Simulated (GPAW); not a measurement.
```xyz
5
Lattice="3.003 0.000 0.000 -1.502 2.601 0.000 0.000 0.000 22.162" Properties=species:S:1:pos:R:3 subject="W2NS2 MXene monolayer in an electric field" method="GPAW, PAW setups; slab in vacuum (and 2 further levels or steps)" program="GPAW 26.7.0" settings_of_one_run="mode pw, cutoff 500 eV, PBE, k mesh (12, 12), fermi-dirac smearing, smearing width 0.05 eV, nbands 160, dipole on, probe 5.8 Å, vac 8 Å" cost="10 runs, 52 min in all on 1 thread of Arm Neoverse V1, shared host (the runs of this entry)" notes="The cell holds an odd number of electrons, so without spin polarisation it must come out metallic and without a moment, whatever its true state. The layer’s cell and atoms come from the relaxation; spin-orbit coupling and temperature are left out." work_function_upper_and_lower_face="4.998 and 4.982 eV" dipole_along_the_normal="-6.5e-4 e Å" induced_dipole_per_field="0.358 e Å per V/Å" out_of_plane_polarisability_per_area_alpha_eps_0_a="8.28 Å"
S     0.000    1.734    8.000
W     1.502    0.867    9.661
N     0.000    0.000   11.081
W     0.000    1.734   12.501
S     1.502    0.867   14.162
```

[Logs are printed without paths, hosts, clocks, repeated set-up lines and the standing remarks that a program may print on its own settings, such as how far it seeks lower states.]

[Hosts, paths, dates, database ids (printed as entryN), source tags and the programs' standing remarks are cut or masked in the printed files.]
